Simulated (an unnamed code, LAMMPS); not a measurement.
# Glassy 61Al2O3-39P2O5 (mol %) (104 atoms): cheaper and dearer calculations compared, part 3 of 3

One fixed geometry of glassy 61Al2O3-39P2O5 (mol %) (104 atoms) is solved on a ladder of settings. A setting counts as converged where the r.m.s. difference of forces stays under 1 % of the r.m.s. force.

unnamed code; Kohn-Sham DFT, PBE, PAW (set soft_2), plane waves.

The cell: 22 Al, 14 P and 68 O. The quench rate of 50 K/ps far exceeds what a furnace or splat quench reaches. The starting topology of bonds comes from the classical model. The Brillouin zone is sampled at Γ only, in a cell whose shortest periodic width is 11 Å.

So far. Step 8 (Functional PBE0): Forces differ from the reference by 249 meV/Å r.m.s., 20 % of their size; the pressure by -5.9 GPa and the gap by +2.5 eV. It took 5.2 min and 16 cycles; the reference's time can't be set against it, since the two runs asked for unlike analyses. Step 9 (RPW86 exchange with PBE correlation+rVV10): Forces differ from the reference by 109 meV/Å r.m.s., 8.5 % of their size; the pressure by +0.025 GPa and the gap by -0.18 eV.

## (10) Another setting: basis.xc_grid = 3 and crystal.symmetry.detect = false

Changed here: basis.xc_grid = 3 and crystal.symmetry.detect = false.

This step: Kohn-Sham DFT, PBE, PAW (set soft_2), plane waves (unnamed code).

The input, input.yaml:

```yaml
crystal:
  lattice:
    - [10.78857, 0.0, 0.0]
    - [0.0, 10.78857, 0.0]
    - [0.0, 0.0, 10.78857]
  atoms:
    [... the 104 atom lines of step 3 ...]
  symmetry: { detect: false }
kpoints:
  mp_grid: { grid: [1, 1, 1] }
hamiltonian:
  xc: pbe
scf:
  occupations: { method: fixed }
output:
  forces: true
  stress: true
  populations: true
  dos:
    method: { smearing: { sigma: 0.08 } }
    de: 0.1
    projected: { site_lists: { Al: [Al], O: [O], P: [P] } }
  eigenvalues: true
basis:
  xc_grid: 3
```

Started as:

```sh
dft run input.yaml --threads 4 --pin off --max-ram 8192MiB --backend cpu --events-out ev --progress --plain --runs-dir out
```

Numbers of over 12 decimals in the logs are rounded to 6 here.

Log:

```text
[...]
Crystal: 104 atoms, lattice volume = 1255.717 Å³
Basis set: ecut = 420 eV, 24573 PW (Γ), exchange–correlation on 225×225×225 points (27 copies of the dense FFT grid, shifted against one another)
Bands: 376, of which v1, the nominal top of the filled ones, is band 272 counted from 1 (271 counted from 0)
Symmetry: 1 space group operations
k-points: 1
[...]
SCF iter   1: F=—  HF=-61078.093887 eV  |F-HF|=—  |Δ(HF+E_count)|=         —  Δρ=2.67e-3  dr2=1.40e-1  ethr=1.77e-3  ⟨swp⟩=6.0  Hψ=1504  notcnv=0  defer=102
[...]
SCF iter   8: F=—  HF=-61078.080054 eV  |F-HF|=—  |Δ(HF+E_count)|=   1.23e-6  Δρ=6.11e-6  dr2=3.90e-7  ethr=3.21e-10  ⟨swp⟩=3.0  Hψ=530  notcnv=0  defer=102
SCF iter   9: F=-61078.080054 eV  HF=-61078.080054 eV  |F-HF|=2.03e-8  |Δ(HF+E_count)|=   6.45e-8  Δρ=1.85e-6  dr2=4.21e-8  ethr=1.84e-11  ⟨swp⟩=21.0  Hψ=2989  notcnv=0
SCF 1 converged in 9 iterations: F = -61078.080054 eV  dr2 = 4.21e-8
[...]
SCF converged after 9 iterations
Free energy (F): -61078.080054 eV
[...]
Internal energy: -61078.080054 eV  (E = F + TS)
E sigma→0 (E₀):  -61078.080054 eV
Fermi energy:    4.462780 eV
[...]
Σ components = -61078.080054   (vs F -61078.080054, Δ=0.00e0)
--- Forces (eV/Å), atoms counted from 1 ---
  atom   1  Al     1.46919409     0.39459218    -0.44987587
  atom   2  Al    -1.01737052     0.55986615    -0.46637504
  atom   3  Al    -2.43187542     1.97430335    -2.63118319
  atom   4  Al    -0.61744093    -1.96317801    -2.04362671
[...]
atom 104  O      1.64334889    -1.15143702    -1.03763945
  max |Σ_I F_I| component: 3.83e-5 eV/Å
--- Stress (GPa, compression-positive) ---
        6.483202       0.585681      -1.031146
        0.585688       4.769052       0.316466
       -1.031155       0.316470       6.721015
  P = ⅓ Tr σ = 5.9911 GPa (59.911 kbar)
--- Band table (eV) ---
[...]
--- Löwdin populations: 104 sites ---
  site symbol       q [e]
     0     Al      1.6465
     1     Al      1.6025
     2     Al      1.6131
[...]
103      O      6.7981
  spilling = 0.013416 (of n_electrons = 544.000000)
```

Run time: 22 s. Hardware: 4 threads of Arm Neoverse V1, shared host; peak memory 1.8 GiB; 85 s of CPU time.

Forces differ from the reference by 0.011 meV/Å r.m.s., 8.0e-4 % of their size, well within a tolerance of 1 %.

## (11) Cost against change

Differences are against the plane-wave reference (Kohn-Sham DFT, PBE, PAW (set soft_2), plane waves), whose r.m.s. force component is 1.28 eV/Å. Energies are set beside the reference only for runs with its functional, potentials and electron count. The program adds a Pulay correction for the finite basis to its stress, so pressure follows the cutoff otherwise than in a code without one. Times are for 4 threads of Arm Neoverse V1, shared host. The reference's time includes grids, which some other runs skip.

```tsv
run	Δ force, r.m.s. (meV/Å)	share of r.m.s. force (%)	Δ energy (meV/atom)	Δ pressure (GPa)	Δ gap (eV)	cycles	time	host memory (GiB)
reference	-	-	-	-	-	9	26 s	1.6
cutoff 500 eV	1.09	0.0851	-3.37	0.0232	0.0011	9	25 s	1.9
functional RPBE	61.7	4.83	-	3.66	0.141	9	21 s	1.6
functional BLYP	36.0	2.81	-	1.78	0.0628	10	22 s	1.6
support functions medium	0.968	0.0758	-5.07	0.0172	4.0e-4	13	2.4 min	2.8
functional PBE0	249	19.5	-	-5.86	2.52	16	5.2 min	3.9
rPW86 exchange with PBE correlation+rVV10	109	8.53	-	0.0249	-0.184	10	32 s	2.0
basis.xc_grid = 3 and crystal.symmetry.detect = false	0.011	8.0e-4	-	0	0	9	22 s	1.8
```

## (12) The reference in detail

The comparisons rest on this run, so its electronic structure is set out here.

Neighbours are counted within 2.19 Å (O-Al), 1.98 Å (O-P).

Length of the force by element and coordination:

```tsv
element	coordination	atoms	mean length of the force (eV/Å)	spread	least	most
Al	all	22	2.18	0.809	1.22	4.09
Al	4	21	2.21	0.815	1.22	4.09
Al	5	1	1.52	0	1.52	1.52
O	all	68	1.79	0.856	0.232	3.89
O	1	1	1.81	0	1.81	1.81
O	2	57	1.82	0.869	0.298	3.89
O	3	10	1.62	0.804	0.232	2.87
P	all	14	2.76	1.11	0.626	4.41
```

Löwdin charges by element and coordination (they lack the spilled electrons, 0.070 e an atom on average):

```tsv
element	coordination	atoms	mean charge (e)	spread	least	most
Al	all	22	1.38	0.0235	1.31	1.42
Al	4	21	1.38	0.0182	1.35	1.42
Al	5	1	1.31	0	1.31	1.31
O	all	68	-0.804	0.0434	-0.928	-0.721
O	1	1	-0.785	0	-0.785	-0.785
O	2	57	-0.8	0.0415	-0.928	-0.724
O	3	10	-0.830	0.0464	-0.866	-0.721
P	all	14	2.26	0.013	2.24	2.29
```

States in the cell by windows of 1 eV, zero at the Fermi level; the larger projections on atomic orbitals stand beside the total:

```tsv
from (eV)	to (eV)	total	O p	Al p
-10	-9	17.8	11.4	0.8
-9	-8	18.8	13.2	0.8
-8	-7	31.7	23.1	1.5
-7	-6	38.2	28.7	2.5
-6	-5	31.0	25.6	2.0
-5	-4	54.7	47.5	2.7
-4	-3	66.1	60.2	2.1
-3	-2	57.8	54.4	1.0
-2	-1	56.0	53.5	1.1
-1	0	25.8	24.6	0.6
0	1	0.6	0.6	0.0
1	3	0.0	0.0	0.0
3	4	2.0	0.1	0.2
4	5	5.7	0.7	1.1
```

With fixed occupations the program's Fermi level is the highest filled level; weight inside the gap is the broadening of levels at its edges.

Between -24 and -10 eV lie 146 more states.

The levels nearest the highest filled one (over half full), pooled over k-points and spins:

```tsv
level less the highest filled one (eV)	occupation
-0.659	2
-0.616	2
-0.470	2
-0.292	2
-0.121	2
0	2
3.40	0
4.36	0
4.78	0
4.99	0
5.13	0
5.22	0
```

Electrostatic potential energy in the ab plane at fractional z = 0.347, with atoms of Al and P and O within 0.2 Å of it. With pseudopotentials it is smooth inside the atoms' cores, unlike the true potential.

Values in eV, 13 rows by 16 columns, each cell a mean:
```
  9  10   9   6   5   9  10  10   9   9  10   9   6  -5  -6   3
  8  10  11  10   0   6  10  11  11  10   9   7  -1  -9  -6  -5
-12   9  11  10   5  -1   2   7   7   9   5 -23 -15  -5  -7 -19
-28  -8  -2  -9  -3 -12  -9 -25 -28   1  -3  -8   0   8   7 -18
-37 -38 -24 -31  -1  -3   0  -2  -4  -2  -7   3   9  10   9  -1
-13 -13   4   8  10   8   7  10   9   7 -11 -24   6  11  10   5
  8   9  10  11  11   1 -11   0   7   9  -5 -19   6  10  10  10
 10  10  10  10  10   1 -32 -35  -4   6   2  -3   4   9  10  10
  8   3   2   7   9   3 -16 -18 -14   1   5   1   0   8  10  10
  1  -9  -8  -2   8   7   8   8   9  10  10   2 -25  -1   9   9
  2  -8  -8  -2   8  11  11  11  11  11  11  10   3   0   4   8
  8   5 -19 -27   5  10  11  11   4 -16   1  10   8  -6  -2   9
 10  10  -6 -17   2   8  10  10   0 -26  -3  10   8 -27 -19   9
```
Columns run along a (10.8 Å; values clipped at the 3rd and 97th percentile), rows up along b (10.8 Å). Atoms in or near the plane, at fractional coordinates: Al at (0.12, 0.23), Al at (0.88, 0.87), P at (0.06, 0.64), O at (0.19, 0.08), O at (0.59, 0.06), O at (0.49, 0.71), O at (0.20, 0.66), O at (0.99, 0.76), O at (0.70, 0.53).

Valence density in the ab plane at fractional z = 0.347, with atoms of Al and P and O within 0.2 Å of it. It is the smooth field of the valence electrons, not physical close to the nuclei.

Ten steps, logarithmic in the rise over the least value, from '_' (0.0 e/Å³) to '@' (6.2 e/Å³), each cell a mean:
```
________..::------::..________..------::..__..::==++++==--..
__________..::======--..________........____....::----::....
..________..--++****==::..______________..::::::::........::
==::..____..::==****==::..__....______..--++++++--....::====
%%++--..__....--====--::::--------....--**%%%%##++--::==**%%
@@##==::::------::::::::==**####**==::--**%%%%##==::--++%%@@
%%##++==++####++==::..::++##@@@@%%++----==****++::..::==**%%
**++==**##@@@@%%++--..::==##@@@@##++--::------::..__..::==++
==----**##@@@@##++::..::--==++++==--::--==----..______..::==
++++====++****==--::::::::::::::::::--++####++--..____..::==
++++==--::::::::..::==++==--......::==##@@@@%%==::____..::==
====--....______..--**##**==::....::==##@@@@%%==::______::--
::::..__________..--++##**++==::::::--==****++--..______....
________________..::==++++++++++==--::--------::..__________
________________..::========**##**++==::::::::::..__________
______..........::--++++++++**####**==::::::--==--::________
........::::::::--==++++======++**++--::::==**##**==::......
::::......::::::::==++==--::::::--::....::++%%@@%%++::..::::
----::......::....::::::..______..______..==**##**==--::----
--::::::--==--::....____________..........::--====----------
....::==**####++--..__________::==++++--::....::--====--::::
__..::==##@@@@##==::..______..==##%%%%**--....--++####++--..
____..==##@@@@##==::..______::==##@@@@##==....==##@@@@##==..
____..::==****++--::..______..--**####**--....--**%%%%##==..
```
Columns run along a (10.8 Å), rows up along b (10.8 Å). Atoms in or near the plane, at fractional coordinates: Al at (0.12, 0.23), Al at (0.88, 0.87), P at (0.06, 0.64), O at (0.19, 0.08), O at (0.59, 0.06), O at (0.49, 0.71), O at (0.20, 0.66), O at (0.99, 0.76), O at (0.70, 0.53).

Mean Löwdin charges: Al +1.38, O -0.80, P +2.26 e (they miss 1.3 % of the electrons, so they add up to more than the cell's charge).

## (13) Distances and neighbours

Bonds and neighbours are counted at the geometry of the runs.

Density 2.80 g/cm³, 12.07 Å³ an atom.

g(r), total and by pair (bins of 0.2 Å):

```tsv
r (Å)	total	O-O	O-Al	O-P	Al-Al	Al-P	P-P
1.40	0.42	0.00	0.00	2.41	0.00	0.00	0.00
1.60	2.21	0.00	1.46	10.25	0.00	0.00	0.00
1.80	1.85	0.00	6.71	0.00	0.00	0.00	0.00
2.00	0.34	0.00	1.23	0.00	0.00	0.00	0.00
2.20	0.06	0.04	0.14	0.00	0.00	0.00	0.00
2.40	0.82	1.79	0.18	0.00	0.00	0.00	0.00
2.60	1.01	2.24	0.10	0.00	0.60	0.00	0.00
2.80	1.06	2.02	0.47	0.07	1.03	0.21	0.00
3.00	1.03	1.53	0.29	0.29	1.17	3.19	0.54
3.20	1.02	0.87	0.59	0.52	2.42	4.92	0.52
3.40	0.96	0.73	1.02	1.35	1.63	0.86	0.00
3.60	0.81	0.47	1.14	1.28	0.49	0.74	0.38
3.80	1.07	0.62	1.48	1.77	0.43	1.02	0.35
4.00	1.13	0.64	1.73	1.70	0.27	1.01	0.64
4.20	1.24	0.87	1.65	1.63	0.82	0.65	2.60
4.40	1.04	0.87	1.36	0.87	0.95	1.18	1.57
4.60	1.00	1.15	0.81	0.77	0.67	1.31	2.70
4.80	1.05	1.40	0.80	0.71	1.26	0.63	0.66
5.00	1.08	1.38	0.84	0.73	1.58	0.91	0.62
5.20	0.99	1.33	0.55	0.82	1.07	0.91	1.12
```

Bonds by pair of elements; cutoffs follow the first minimum of g(r), held within bounds set by covalent radii, and pairs that aren't listed don't count as bonded:

```tsv
pair A-B	cutoff (Å)	bonds	mean length (Å)	spread (Å)	shortest (Å)	B about A	A about B
O-Al	2.19	89	1.79	0.091	1.62	1.31	4.04
O-P	1.98	56	1.52	0.027	1.48	0.824	4
```

How many atoms have how many bonded neighbours:

```tsv
element	mean	1	2	3	4	5
Al	4.04	0	0	0	21	1
O	2.13	1	57	10	0	0
P	4	0	0	0	14	0
```

Oxygen atoms by the number of network formers (Si, P, Ge, B, Al, As, Ga) bound to them:

```tsv
network formers bound to O	O atoms	per cent
0	0	0
1	1	1.5
2	57	83.8
3	10	14.7
```

Network units: each former by its oxygen neighbours and how many of them bridge to another former:

```tsv
former	O neighbours	bridging O	atoms
P	4	3	1
P	4	4	13
Al	4	4	21
Al	5	5	1
```

Rings of the network by King's shortest-path rule, up to 12 atoms, one path for each pair of neighbours; H, halogens, alkali and alkaline-earth atoms are left out, and the last column divides by all other atoms, bonded or not:

```tsv
ring size (atoms)	rings	per network atom
4	1	0.01
6	3	0.029
8	14	0.135
10	29	0.279
12	19	0.183
```

First main peaks of g(r), for some of the pairs, lie near 2.5 Å (O-O), 1.8 Å (O-Al), 1.5 Å (O-P), 3.3 Å (Al-Al) and 3.1 Å (Al-P). Counting bonds as in the table, 95 % of Al atoms have 4, 84 % of O atoms have 2 and all P atoms have 4 bonded neighbours. 84 % of the oxygens bridge two formers (P and Al) and 2 % are non-bridging; 15 % join three. The commonest Al unit has 4 oxygens, 4 of them shared with other formers (21 of 22 atoms). Rings of 10 atoms are the most common (44 % of those counted); sizes run from 4 to 12, where the search stops.

A closer look about O97, which has 3 bonded neighbours where the commonest count for O is 2: 18 atoms, nearest first, numbered in the order of the input, with positions taken from that point.

```tsv
atom	x	y	z	distance (Å)	bonds	Löwdin charge (e)	Fx	Fy	Fz (eV/Å)
O97	0.00	0.00	0.00	0.00	3	-0.87	-1.30	-0.75	0.61
Al18	1.48	0.82	0.19	1.71	4	1.41	2.02	0.71	-0.92
Al6	-0.30	-0.40	-1.72	1.79	4	1.40	-1.57	0.64	0.35
Al12	-1.11	-0.27	1.55	1.92	4	1.38	-1.07	0.29	0.50
O96	-0.30	-1.70	2.05	2.68	2	-0.80	-1.25	0.44	1.04
O74	-0.90	1.26	-2.21	2.70	2	-0.75	0.23	-0.41	-0.01
O53	1.38	2.27	-0.79	2.77	2	-0.82	-1.47	-1.69	2.37
O48	1.13	-0.87	-2.49	2.87	3	-0.85	2.07	-0.77	-1.03
O82	-1.15	1.22	2.37	2.91	2	-0.90	0.61	0.73	0.59
O101	-1.65	-1.43	-1.92	2.91	2	-0.79	0.03	0.27	0.13
O49	2.94	0.02	-0.73	3.03	2	-0.76	-2.19	1.19	-1.13
O57	2.30	1.29	1.58	3.07	2	-0.81	0.31	-0.38	1.34
O42	-2.83	1.03	-0.60	3.07	2	-0.78	1.64	-0.10	-1.13
P34	-1.93	2.01	-1.39	3.11	4	2.26	-0.92	-0.26	0.31
P35	0.52	-2.81	1.43	3.20	4	2.24	-0.76	-1.60	-1.34
O98	-1.34	2.91	-0.26	3.21	2	-0.72	1.83	-0.05	2.60
O55	-0.11	-3.22	0.07	3.23	2	-0.80	0.24	0.07	-0.68
O79	1.91	-2.28	1.43	3.30	2	-0.81	2.63	0.99	-0.14
```

The column of bonds counts only the pairs O-Al within 2.19 Å, O-P within 1.98 Å; other neighbours, such as metal atoms beside each other in a compound, aren't counted, and periodic images can show an atom twice.

## (14) Outcome

* free energy per atom: -587.2892 eV/atom
* pressure: 5.991 GPa
* r.m.s. force component: 1.278 eV/Å
* gap (highest filled to lowest empty level): 3.398 eV
* wall time of the 8 DFT runs: 10 min

In words: Tightening the reference moves its forces by 0.085 % with a cutoff of 500 eV, within the tolerance. No finished run tests a denser k-mesh on its own, so convergence there is open. Of the other numerical variants, basis.xc_grid = 3 and crystal.symmetry.detect = false (8.0e-4 %) and support functions medium (0.076 %) stay within 1 % of the reference. Among the changes of functional, dispersion, potentials or spin set against this reference, functional PBE0 moves the forces most, by 249 meV/Å r.m.s. (20 %). At 104 atoms the run with support functions medium takes roughly 5.7 times the time of plane waves (whose run also made extra analyses, so the like-for-like ratio is larger), in 13 SCF cycles against 9. In energy the support functions at preset levels lie below plane waves at 420 eV. Their grid holds more waves than that cutoff, so part of the difference is likely the reference's own basis error. The gap changes by +2.52 eV with PBE0.

The highest filled and lowest empty levels differ by 3.40 eV (at Γ alone); a semilocal functional tends to put such gaps too low. In a disordered cell it changes from sample to sample, and tail or defect levels can set it. Counting bonds as in the table, 95 % of Al atoms have 4, 84 % of O atoms have 2 and all P atoms have 4 bonded neighbours. 84 % of the oxygens bridge two formers (P and Al) and 2 % are non-bridging; 15 % join three.

Caveats: The force components of 1.3 eV/Å r.m.s. come partly from thermal motion and partly from the difference between the classical potential and DFT. The pressure of 6.0 GPa is that of one thermal frame, in which the classical model's bond lengths enter as well as the volume, without the kinetic term.

[Logs are printed without paths, hosts, clocks, repeated set-up lines and the standing remarks that a program may print on its own settings, such as how far it seeks lower states.]

[Hosts, paths, dates, database ids (printed as entryN), source tags and the programs' standing remarks are cut or masked in the printed files.]
